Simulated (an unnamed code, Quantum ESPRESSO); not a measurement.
# C (111), diamond: a film clamped to its substrate

A thin film takes the in-plane lattice of its substrate and is free along the normal. How do the free axis and the stress follow the misfit? The strained cell has c along the film normal; unstrained it is a = 2.5135 Å, b = 2.5135 Å, c = 6.1569 Å, α = 90.00°, β = 90.00°, γ = 120.00°, with 6 atoms.

Calculated with Quantum ESPRESSO 7.5, PBEsol, GBRV 1.5 ultrasoft potentials, cutoff 680 eV, Fermi–Dirac smearing 0.02 eV, k-mesh 13×13×5, no spin polarisation, no spin-orbit coupling.

Relaxed positions at 0 %:

```
atom       x       y       z
   C  0.0000  0.0000  0.5000
   C  0.0000  0.0000  0.7500
   C  0.3333  0.6667  0.8333
   C  0.3333  0.6667  0.0833
   C  0.6667  0.3333  0.1667
   C  0.6667  0.3333  0.4167
```

| ε∥ (%) | a (Å) | c (Å) | ε⊥ (%) | σ (GPa, tension positive) |
| --- | --- | --- | --- | --- |
| −3 | 2.4381 | 6.1782 | 0.347 | −43.83 |
| −2 | 2.4633 | 6.1709 | 0.228 | −27.95 |
| −1 | 2.4884 | 6.1639 | 0.115 | −13.38 |
| 0 | 2.5135 | 6.1571 | 0.004 | −0.04 |
| 2 | 2.5638 | 6.1444 | −0.202 | 23.24 |
| 3 | 2.5889 | 6.1385 | −0.298 | 33.32 |

**Question.** A film of this kind shows the reflection with d = c/3 at 2θ = 44.137° (Cu Kα1, λ = 1.5406 Å). What are its in-plane strain and stress?

Least squares with y = y0 + y1 ε + y2 ε² (ε in %) gives ε⊥ = 0.004 + (−0.1075) ε + (0.0022) ε² and σ = −0.01 + (12.838) ε + (−0.583) ε² GPa. The linear terms put the ratio of free to applied strain at −0.108 and the biaxial modulus at 1284 GPa.

Bragg's law gives c = 3λ/(2 sin θ) = 6.1507 Å, so ε⊥ = −0.101 %. Solving the quadratic for the root near zero gives ε∥ = 1.00 % and σ = 12.23 GPa. The run was made at +1 % and its stress is 12.14 GPa.

The negative ε² term means that the crystal stiffens in compression and softens in tension.

The same fit over all rows at other levels or in other programs gives the strain ratio = −0.112 with PBEsol (unnamed code).

Measured cost of this study's runs, whether or not they are used above (PBEsol, C), on shared hosts:

| program | run | atoms | k-mesh | cutoff | hardware | runs | wall time |
| --- | --- | --- | --- | --- | --- | --- | --- |
| unnamed code | cell relaxation | 2 | 13×13×13 | 600 eV | 8 threads of Arm Neoverse N1 | 1 | 2.3 s |
| unnamed code | cell relaxation and bands | 6 | 13×13×5 | 600 eV | 8 threads of Arm Neoverse N1 | 7 | 6.1 to 12 s each |

[Logs are printed without paths, hosts, clocks, repeated set-up lines and the standing remarks that a program may print on its own settings, such as how far it seeks lower states.]
